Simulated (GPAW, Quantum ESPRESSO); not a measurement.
# Near-edge structure at the O K edge of LaGaO3 (Pm-3m), part 3 of 4

Do two independent programs agree on the O K edge of LaGaO3 (Pm-3m)? The same cell and functional are run with XSpectra and with GPAW.

Quantum ESPRESSO 7.5 and GPAW 26.7.0; core-hole supercells, plane-wave PAW LDA.

So far. Step 8 (Spectrum with FCH, O atom 3 (Quantum ESPRESSO)): The hole costs E(hole) − E(ground) = 520.53 eV, and the lowest empty level of the hole cell lies at 13.76 eV, which puts the zero at 534.28 eV. One term is added: -8.83 eV, since the hole is spin-paired here and a spin-polarised one costs that much less in the free atom (computed apart). The photon energy is then 525.45 eV.

**9. Another broadening**

Level of this step: X-ray absorption near-edge structure, plane-wave PAW LDA, one-electron final states by a Lanczos continued fraction (Quantum ESPRESSO).

The final state's lifetime shortens with energy, so measured features broaden above the edge; the saved Lanczos coefficients are redrawn with a width that grows.

Input file xspectra_plot.in:

```
&input_xspectra
   calculation='xanes_dipole', edge='K'
   prefix='x', outdir='tmp', xiabs=3, xe0=12.4764
   xonly_plot=.true., x_save_file='xanes.sav'
   xniter=3000, xcheck_conv=20, xerror=0.005
   xcoordcrys=.false., xepsilon(1)=1, xepsilon(2)=0, xepsilon(3)=0
/
&plot
   xnepoint=413, xemin=-10, xemax=45, terminator=.true., cut_occ_states=.true.
   gamma_mode='variable', gamma_energy(1)=4, gamma_energy(2)=25, gamma_value(1)=0.3, gamma_value(2)=2.5
/
&pseudos
   filecore='../O.wfc'
/
&cut_occ
   cut_desmooth=0.1, cut_stepl=0.05, cut_stepu=0.05, cut_ierror=1e-5
/
6 6 6 0 0 0
```

Started as:

```sh
OMP_NUM_THREADS=1 xspectra.x -in xspectra_plot.in > xspectra_plot.out
```

Numbers of over 12 decimals in the logs are rounded to 6 here.

Log:

```text
     [... banner and references ...]
Reading input_file
     -------------------------------------------------------------------------

     calculation: xanes_dipole

     xonly_plot: TRUE
        => only the spectrum plot

     main plot parameters:
        cut_occ_states: TRUE
        gamma_mode:  variable
        -> first, constant up to point ( 4.00, 0.30) [eV]
        -> then, linear up to point (25.00, 2.50) [eV]
        -> finally, constant up to xemax
        xemin [eV]: -10.00
        xemax [eV]:  45.00
        xnepoint:  413
[...]
xemin [eV]: -10.00
        xemax [eV]:  45.00
        xnepoint:  413
        energy-dependent broadening parameter:
         -> first, constant up to point ( 4.00, 0.30) [eV]
         -> then, linear up to point (25.00, 2.50) [eV]
         -> finally, constant up to xemax
        Core level energy [eV]:  -543.1
         (from electron binding energy of neutral atoms in X-ray data booklet)

     Cross-section successfully written in xanes.dat

     -------------------------------------------------------------------------
                                END JOB XSpectra
     -------------------------------------------------------------------------
[key lines of the parts left out:]
Fermi level [eV]:  11.1966
```

The job ended after 5.6 s (1 MPI rank of Arm Neoverse V1, shared host; peak memory 0.05 GiB).

With a Lorentzian half width 0.3 eV up to 4 eV, rising linearly to 2.5 eV at 25 eV (counted from xe0, 1.3 eV below the zero used here), the maxima are 3.4 eV (2.60), 8.9 eV (1.60) and 18.9 eV (0.63).

**10. Supercell with XCH, O atom 3 (Quantum ESPRESSO)**

The holes are 5.5 Å apart. The excited electron is kept in the cell, where it fills the lowest empty states and screens the hole.

Changed against the first core-hole run: core hole to XCH.

Input file scf.in:

```
&control
   calculation='scf', prefix='x', pseudo_dir='../pp', outdir='tmp', tprnfor=.true.
/
&system
   ibrav=0, nat=10, ntyp=4, nbnd=53
   ecutwfc=75, ecutrho=560
   occupations='smearing', smearing='gaussian', degauss=0.003
/
&electrons
   conv_thr=1.0e-07, electron_maxstep=120
   mixing_beta=0.5
/
ATOMIC_SPECIES
La 1.0 La.lda-spfn-kjpaw.UPF
Ga 1.0 Ga.lda-dnl-kjpaw.UPF
O0 1.0 O.lda-n-kjpaw-1sch.UPF
O 1.0 O.lda-n-kjpaw.UPF
CELL_PARAMETERS angstrom
  3.91345600 0.00000000 3.91345600
  0.00000000 3.91345600 3.91345600
  -3.91345600 0.00000000 3.91345600
ATOMIC_POSITIONS crystal
La   0.25000000 0.50000000 0.75000000
La   0.75000000 0.50000000 0.25000000
Ga   0.00000000 0.00000000 0.00000000
Ga   0.50000000 0.00000000 0.50000000
O0   0.25000000 0.00000000 0.75000000
O    0.75000000 0.00000000 0.25000000
O    0.25000000 0.00000000 0.25000000
O    0.75000000 0.00000000 0.75000000
O    0.75000000 0.50000000 0.75000000
O    0.25000000 0.50000000 0.25000000
K_POINTS automatic
5 5 5 0 0 0
```

Started as:

```sh
OMP_NUM_THREADS=1 mpirun --oversubscribe --bind-to none -np 4 pw.x -nk 4 -in scf.in > scf.out
```

Log:

```text
     [... banner and references ...]
[banner, memory and clock lines left out]
using ibrav=0 with symmetry is DISCOURAGED, use correct ibrav instead

     G-vector sticks info

     bravais-lattice index     =            0
     lattice parameter (alat)  =      10.4586  a.u.
     unit-cell volume          =     808.9245 (a.u.)^3
     number of atoms/cell      =           10
     number of atomic types    =            4
     number of electrons       =        85.00
     number of Kohn-Sham states=           53
     kinetic-energy cutoff     =      75.0000  Ry
     charge density cutoff     =     560.0000  Ry
     scf convergence threshold =      1.0E-07
     mixing beta               =       0.5000
     number of iterations used =            8  plain     mixing
     Exchange-correlation= SLA  PZ   NOGX NOGC
                           (   1   1   0   0   0   0   0)

     celldm(1)=  10.458618  celldm(2)=   0.000000  celldm(3)=   0.000000
     celldm(4)=   0.000000  celldm(5)=   0.000000  celldm(6)=   0.000000

     crystal axes: (cart. coord. in units of alat)
               a(1) = (   0.707107   0.000000   0.707107 )
               a(2) = (   0.000000   0.707107   0.707107 )
               a(3) = (  -0.707107   0.000000   0.707107 )

     reciprocal axes: (cart. coord. in units 2 pi/alat)
               b(1) = (  0.707107 -0.707107  0.707107 )
               b(2) = (  0.000000  1.414214 -0.000000 )
               b(3) = ( -0.707107 -0.707107  0.707107 )

     PseudoPot. #1 for La:     Pseudo is Projector augmented-wave + core cor, Zval = 11.0

     PseudoPot. #2 for Ga:     Pseudo is Projector augmented-wave + core cor, Zval = 13.0

[...]
ethr =  1.21E-10,  avg # of iterations =  3.7

     End of self-consistent calculation

          k = 0.0000 0.0000 0.0000 (  8801 PWs)   bands (ev):

   -19.2946 -19.1283 -10.1751  -6.3597  -5.3152  -5.2825  -5.2825  -5.0622
    -3.5157  -3.5157  -3.3323  -2.8856  -2.8856  -2.8006  -2.1358  -1.9360
    -1.6433  -1.6433  -1.6049  -1.6049  -1.5671  -1.5230  -0.7735  -0.5147
     1.7495   4.8804   4.9092   4.9092   6.9702   6.9702   9.0274   9.0566
     9.3889   9.3889   9.7054  10.2896  10.2896  10.8154  10.9209  11.0428
    11.0428  11.0504  13.6714  14.3330  14.4393  15.5914  15.5915  15.6398
    15.7166  15.7823  15.7824  15.8575  15.8583

     [... bands of 17 further k-points ...]

     the Fermi energy is    15.1855 ev

!    total energy              =   -1691.34488855 Ry
     total all-electron energy =    -42572.809506 Ry
     estimated scf accuracy    <       0.00000006 Ry
     smearing contrib. (-TS)   =      -0.00027857 Ry
     internal energy E=F+TS    =   -1691.34460997 Ry

     The total energy is F=E-TS. E is the sum of the following terms:
     one-electron contribution =    -233.53855423 Ry
     hartree contribution      =     195.99518165 Ry
     xc contribution           =    -276.43213256 Ry
     ewald contribution        =    -484.84798197 Ry
     one-center paw contrib.   =    -892.52112286 Ry

     convergence has been achieved in  17 iterations

     Forces acting on atoms (cartesian axes, Ry/au):

     atom    1 type  1   force =     0.00000000    0.00000000   -0.00000000
     atom    2 type  1   force =     0.00000000    0.00000000   -0.00000000
     atom    3 type  2   force =    -0.10264709   -0.00000000    0.00000000
[...]
atom    9 type  4   force =    -0.00000000    0.00000000   -0.00000000
     atom   10 type  4   force =     0.00000000    0.00000000   -0.00000000

     Total force =     0.145165     Total SCF correction =     0.000235

     XML data file, charge density, pseudopotentials, collected wavefunctions
```

Wall time 2.3 min (4 MPI ranks); peak memory 0.64 GiB; 9.3 min of CPU time.

Energy with the hole: -579232.581 eV, cores included.

**11. Excitation energy, O atom 3 (Quantum ESPRESSO)**

With the excited electron kept in the cell the system stays neutral, and the energy difference is an excitation energy by itself. In a small cell that electron takes up a good share of the lowest empty band, or all of one, which shifts the value from the true onset.

The total-energy difference is 535.31 eV. With the free-atom term of -8.83 eV for this edge, the photon energy is 526.48 eV.

**12. The field without a hole (GPAW)**

The second program starts from its own ground state, on the same cell and functional.

Input file scf.py:

```python
import numpy as np
from ase import Atoms
from ase.parallel import parprint, paropen
from gpaw import GPAW, PW, FermiDirac, Mixer, MixerDif, setup_paths
from gpaw.test import gen
setup_paths.insert(0, '.')
gen('O', name='nch1s', xcname='LDA', corehole=(1, 0, 0), write_xml=True)
from gpaw.mpi import world
world.barrier()

atoms = Atoms('LaGaO3',
    cell=[[3.913456, 0, 0],
     [0, 3.913456, 0],
     [0, 0, 3.913456]],
    scaled_positions=[[0.5, 0.5, 0.5],
     [0, 0, 0],
     [0.5, 0, 0],
     [0, 0, 0.5],
     [0, 0.5, 0]],
    pbc=True)
atoms.calc = calc = GPAW(legacy_gpaw=True, mode=PW(500, force_complex_dtype=True), xc='LDA', setups={2: 'nch1s'},
    kpts={'size': (6, 6, 6), 'gamma': True}, occupations=FermiDirac(0.05),
    charge=0, mixer=Mixer(0.1, 5, 50), maxiter=150,
    convergence={'density': 0.0001, 'eigenstates': 1e-6}, txt='scf.txt')
energy = atoms.get_potential_energy() + calc.get_reference_energy()
ef = calc.get_fermi_level()
out = dict(energy=energy, fermi=ef, forces=atoms.get_forces().tolist())
parprint(f'all-electron energy {energy:.4f} eV, Fermi level {ef:.4f} eV')
ev = np.array([[calc.get_eigenvalues(k, s) for k in range(len(calc.get_ibz_k_points()))] for s in range(calc.get_number_of_spins())])
out['homo'], out['lumo'], out['counts'] = ev[ev < ef].max(), ev[ev > ef].min(), sorted(set((ev < ef).sum((0, 2)).tolist()))
out['filled'] = (ev[:, 0] < ef).sum(1).tolist()
import json
with paropen('out.json', 'w') as f:
    json.dump(out, f)
```

Started as:

```sh
OMP_NUM_THREADS=1 mpirun -n 4 gpaw python scf.py
```

Log:

```text
Input parameters:
  convergence: {density: 0.0001,
                eigenstates: 1e-06}
  kpts: {gamma: True,
         size: (6, 6, 6)}
  maxiter: 150
  mixer: {backend: pulay,
          beta: 0.1,
          method: separate,
          nmaxold: 5,
          weight: 50}
  mode: {ecut: 500.0,
         force_complex_dtype: True,
         name: pw}
  occupations: {fixmagmom: False,
                name: fermi-dirac,
[...]
2s(2) :    -0.872866     1.079797
*s    :     0.127134
2p(4) :    -0.337925     0.876472
*p    :     0.662075
*d    :     0.000000
--------------------------------

Diagonalizing with gridspacing h=0.050

state   all-electron     PAW
-------------------------------
2s:      -0.872866    -0.873954
2p:      -0.337925    -0.341740
*d:                    0.050276
*f:                    0.077289
-------------------------------
all-electron energy -289869.6257 eV, Fermi level 9.8633 eV
[key lines of the parts left out:]
Converged after 25 iterations.
Dipole moment: (-0.000000, -0.000000, -0.000000) |e|*Ang
Free energy:    -39.222507
Fermi level: 9.86331
```

The mesh shows a gap of 3.26 eV, so the hole is first treated in a charged cell, without the excited electron.

**13. Spectrum without a core hole, O atom 3 (GPAW)**

Without a hole the spectrum is the empty density of states of the right symmetry on the absorber, weighted by matrix elements. It needs only the small cell and serves as the baseline. The data set with a hole of occupation 0 only carries the core orbital.

Input file xas.py:

```python
import numpy as np
from ase import Atoms
from ase.parallel import parprint, paropen
from gpaw import GPAW, PW, FermiDirac, Mixer, MixerDif, setup_paths
from gpaw.test import gen
setup_paths.insert(0, '.')
gen('O', name='nch1s', xcname='LDA', corehole=(1, 0, 0), write_xml=True)
from gpaw.mpi import world
world.barrier()

atoms = Atoms('LaGaO3',
    cell=[[3.913456, 0, 0],
     [0, 3.913456, 0],
     [0, 0, 3.913456]],
    scaled_positions=[[0.5, 0.5, 0.5],
     [0, 0, 0],
     [0.5, 0, 0],
     [0, 0, 0.5],
     [0, 0.5, 0]],
    pbc=True)
atoms.calc = calc = GPAW(legacy_gpaw=True, mode=PW(500, force_complex_dtype=True), xc='LDA', setups={2: 'nch1s'},
    kpts={'size': (6, 6, 6), 'gamma': True}, occupations=FermiDirac(0.02),
    charge=0, mixer=Mixer(0.1, 5, 50), maxiter=150,
    convergence={'density': 0.0001, 'eigenstates': 1e-6}, txt='scf.txt')
energy = atoms.get_potential_energy() + calc.get_reference_energy()
ef = calc.get_fermi_level()
out = dict(energy=energy, fermi=ef, forces=atoms.get_forces().tolist())
parprint(f'all-electron energy {energy:.4f} eV, Fermi level {ef:.4f} eV')
ev = np.array([[calc.get_eigenvalues(k, s) for k in range(len(calc.get_ibz_k_points()))] for s in range(calc.get_number_of_spins())])
out['homo'], out['lumo'], out['counts'] = ev[ev < ef].max(), ev[ev > ef].min(), sorted(set((ev < ef).sum((0, 2)).tolist()))
out['filled'] = (ev[:, 0] < ef).sum(1).tolist()

from ase.units import Ha
from gpaw.xas import dipole_matrix_elements
nb = int(calc.get_number_of_electrons() / 2) + 44
top = nb
nscf = calc.fixed_density(kpts={'size': (6, 6, 6), 'gamma': True},
    convergence={'eigenstates': 1.0}, txt='nscf.txt')
nscf.diagonalize_full_hamiltonian(nbands=nb)
cell = atoms.cell.array
ops = [cell.T @ U.T @ np.linalg.inv(cell.T) for U in nscf.wfs.kd.symmetry.op_scc]
filled = [16]  # bands filled in the ground state, by spin
E = np.arange(-25, 34, 0.1)
fwhm = np.interp(E, [4, 25], [0.9, 3.5])
Y, X, zero, highest = 0, 0, 1e9, 1e9
for spin in range(nscf.get_number_of_spins()):
    wfs = nscf.wfs
    mine = wfs.bd.get_slice()  # this rank's bands
    A = dipole_matrix_elements(wfs.setups[2])
    eps = np.zeros((wfs.kd.nibzkpts, nb))
    d = np.zeros((3, A.shape[1], wfs.kd.nibzkpts, nb), complex)
    for kpt in wfs.kpt_u:
        if kpt.s == spin and 2 in kpt.P_ani:
            eps[kpt.k, mine] = kpt.eps_n * Ha
            d[:, :, kpt.k, mine] = (kpt.weight * wfs.nspins / 2) ** 0.5 * np.inner(A, kpt.P_ani[2])
    world.sum(eps)
    world.sum(d)
    T = np.einsum('amkn,bmkn->abkn', d, d.conj()).real
    T = sum(np.einsum('ai,ijkn,bj->abkn', R, T, R) for R in ops) / len(ops)
    empty = np.ones_like(eps, bool) & (np.arange(nb) >= filled[spin])
    zero, highest = min(zero, eps[empty].min()), min(highest, eps[:, top - 1].min())
    lines = [(eps, T, empty)] if spin == 0 else lines + [(eps, T, empty)]
for eps, T, empty in lines:
    f = np.einsum('aakn->akn', T).reshape(3, -1)
    x = eps.ravel() - zero
    w = np.interp(x, E, fwhm) / 2.35482
    g = np.exp(-0.5 * ((E[:, None] - x) / w) ** 2) / (w * (2 * np.pi) ** 0.5)
    Y = Y + (f * empty.ravel()) @ g.T
    X = X + (f * ~empty.ravel()) @ g.T
out.update(E=E.round(2).tolist(), xas=Y.tolist(), xes=X.tolist(), zero=zero, valid=highest - zero, nk=len(eps), nb=nb)
for i in range(0, len(E), 10):
    parprint(f'{E[i]:7.2f}', *(f'{v:10.3e}' for v in Y[:, i]))
import json
with paropen('out.json', 'w') as f:
    json.dump(out, f)
```

Started as:

```sh
OMP_NUM_THREADS=1 mpirun -n 4 gpaw python xas.py
```

Log:

```text
Input parameters:
  convergence: {density: 0.0001,
                eigenstates: 1e-06}
  kpts: {gamma: True,
         size: (6, 6, 6)}
  maxiter: 150
  mixer: {backend: pulay,
          beta: 0.1,
          method: separate,
          nmaxold: 5,
          weight: 50}
  mode: {ecut: 500.0,
         force_complex_dtype: True,
         name: pw}
  occupations: {fixmagmom: False,
                name: fermi-dirac,
[...]
*p    :     0.662075
*d    :     0.000000
--------------------------------

Diagonalizing with gridspacing h=0.050

state   all-electron     PAW
-------------------------------
2s:      -0.872866    -0.873954
2p:      -0.337925    -0.341740
*d:                    0.050276
*f:                    0.077289
-------------------------------
all-electron energy -289869.6257 eV, Fermi level 10.1967 eV
[...]
32.00  5.699e-06  6.046e-05  6.046e-05
  33.00  2.775e-06  3.151e-05  3.151e-05
[key lines of the parts left out:]
Converged after 25 iterations.
Dipole moment: (-0.000000, -0.000000, -0.000000) |e|*Ang
Free energy:    -39.222507
Fermi level: 10.19671
```

The O K spectrum, O atom 3, no core hole (energy from the lowest empty level; intensity scaled to a mean of 1 over the first 20 eV):

| E (eV) | intensity |
| --- | --- |
| -2.00 | 0.00 |
| -1.25 | 0.00 |
| -0.50 | 0.00 |
| 0.25 | 0.15 |
| 1.00 | 0.61 |
| 1.75 | 0.48 |
| 2.50 | 1.16 |
| 3.25 | 1.77 |
| 4.00 | 2.53 |
| 4.75 | 1.62 |
| 5.50 | 0.59 |
| 6.25 | 0.44 |
| 7.00 | 0.64 |
| 7.75 | 0.96 |
| 8.50 | 1.33 |
| 9.25 | 1.75 |
| 10.00 | 1.70 |
| 10.75 | 1.55 |
| 11.50 | 1.63 |
| 12.25 | 1.59 |
| 13.00 | 1.22 |
| 13.75 | 0.75 |
| 14.50 | 0.44 |
| 15.25 | 0.33 |
| 16.00 | 0.37 |
| 16.75 | 0.48 |
| 17.50 | 0.59 |
| 18.25 | 0.67 |
| 19.00 | 0.69 |
| 19.75 | 0.67 |
| 20.50 | 0.62 |
| 21.25 | 0.58 |
| 22.00 | 0.60 |
| 22.75 | 0.64 |
| 23.50 | 0.65 |
| 24.25 | 0.63 |
| 25.00 | 0.59 |
| 25.75 | 0.55 |
| 26.50 | 0.51 |
| 27.25 | 0.49 |

Main maxima below 24 eV (height): 1.1 eV (0.61), 4.1 eV (2.58), 9.5 eV (1.79), 11.8 eV (1.65), 19.0 eV (0.69) and 23.5 eV (0.65). 

The same matrix elements for filled bands give the O K emission of O atom 3 (ground-state approximation; energy from the lowest empty level, largest value 1):

| E (eV) | emission |
| --- | --- |
| -24.00 | 0.00 |
| -23.25 | 0.00 |
| -22.50 | 0.00 |
| -21.75 | 0.00 |
| -21.00 | 0.00 |
| -20.25 | 0.00 |
| -19.50 | 0.00 |
| -18.75 | 0.00 |
| -18.00 | 0.00 |
| -17.25 | 0.01 |
| -16.50 | 0.00 |
| -15.75 | 0.00 |
| -15.00 | 0.00 |
| -14.25 | 0.00 |
| -13.50 | 0.00 |
| -12.75 | 0.00 |
| -12.00 | 0.00 |
| -11.25 | 0.02 |
| -10.50 | 0.04 |
| -9.75 | 0.08 |
| -9.00 | 0.09 |
| -8.25 | 0.11 |
| -7.50 | 0.19 |
| -6.75 | 0.31 |
| -6.00 | 0.53 |
| -5.25 | 0.82 |
| -4.50 | 0.85 |
| -3.75 | 0.97 |
| -3.00 | 0.25 |
| -2.25 | 0.00 |
| -1.50 | 0.00 |
| -0.75 | 0.00 |
| 0.00 | 0.00 |
| 0.75 | 0.00 |
| 1.50 | 0.00 |
| 2.25 | 0.00 |
| 3.00 | 0.00 |

Emission maxima: -4.0 eV (1.00).

**14. Supercell without a hole, the energy reference (GPAW)**

Total energies of two programs can't be mixed, so the cell and mesh of GPAW's hole run get a reference energy of their own.

scf.py: that of step 12 with these lines changed.

```diff
@@ -10,14 +10,19 @@
 
-atoms = Atoms('LaGaO3',
-    cell=[[3.913456, 0, 0],
-     [0, 3.913456, 0],
-     [0, 0, 3.913456]],
-    scaled_positions=[[0.5, 0.5, 0.5],
+atoms = Atoms('La2Ga2O6',
+    cell=[[3.913456, 0, 3.913456],
+     [0, 3.913456, 3.913456],
+     [-3.913456, 0, 3.913456]],
+    scaled_positions=[[0.25, 0.5, 0.75],
+     [0.75, 0.5, 0.25],
      [0, 0, 0],
-     [0.5, 0, 0],
-     [0, 0, 0.5],
-     [0, 0.5, 0]],
+     [0.5, 0, 0.5],
+     [0.25, 0, 0.75],
+     [0.75, 0, 0.25],
+     [0.25, 0, 0.25],
+     [0.75, 0, 0.75],
+     [0.75, 0.5, 0.75],
+     [0.25, 0.5, 0.25]],
     pbc=True)
-atoms.calc = calc = GPAW(legacy_gpaw=True, mode=PW(500, force_complex_dtype=True), xc='LDA', setups={2: 'nch1s'},
-    kpts={'size': (6, 6, 6), 'gamma': True}, occupations=FermiDirac(0.05),
+atoms.calc = calc = GPAW(legacy_gpaw=True, mode=PW(500, force_complex_dtype=True), xc='LDA', setups={4: 'nch1s'},
+    kpts={'size': (5, 5, 5), 'gamma': True}, occupations=FermiDirac(0.02),
     charge=0, mixer=Mixer(0.1, 5, 50), maxiter=150,
```

Started as:

```sh
OMP_NUM_THREADS=1 mpirun -n 4 gpaw python scf.py
```

Log:

```text
Input parameters:
  convergence: {density: 0.0001,
                eigenstates: 1e-06}
  kpts: {gamma: True,
         size: (5, 5, 5)}
  maxiter: 150
  mixer: {backend: pulay,
          beta: 0.1,
          method: separate,
          nmaxold: 5,
          weight: 50}
  mode: {ecut: 500.0,
         force_complex_dtype: True,
         name: pw}
  occupations: {fixmagmom: False,
                name: fermi-dirac,
[...]
2s(2) :    -0.872866     1.079797
*s    :     0.127134
2p(4) :    -0.337925     0.876472
*p    :     0.662075
*d    :     0.000000
--------------------------------

Diagonalizing with gridspacing h=0.050

state   all-electron     PAW
-------------------------------
2s:      -0.872866    -0.873954
2p:      -0.337925    -0.341740
*d:                    0.050276
*f:                    0.077289
-------------------------------
all-electron energy -579739.2512 eV, Fermi level 9.2629 eV
[key lines of the parts left out:]
Converged after 27 iterations.
Dipole moment: (-0.000000, -0.000000, -0.000000) |e|*Ang
Free energy:    -78.444736
Fermi level: 9.26293
```

Reference energy: -579739.251 eV with the cores included.

[end of part 3 of 4]

[Banner, clock and machine lines of the logs are left out without a mark of their own.]

[Logs are printed without paths, hosts, clocks, repeated set-up lines and the standing remarks that a program may print on its own settings, such as how far it seeks lower states.]

[Hosts, paths, dates, database ids (printed as entryN), source tags and the programs' standing remarks are cut or masked in the printed files.]

[Lists of maxima count a maximum above −3 eV only where it reaches 4 % of the highest in the window and stands out from its surroundings by 2 % of it (1.5 % where it reaches 55 %); shoulders and weaker maxima are passed over, and of the rest the first, up to two pre-edge ones and the few strongest are named.]
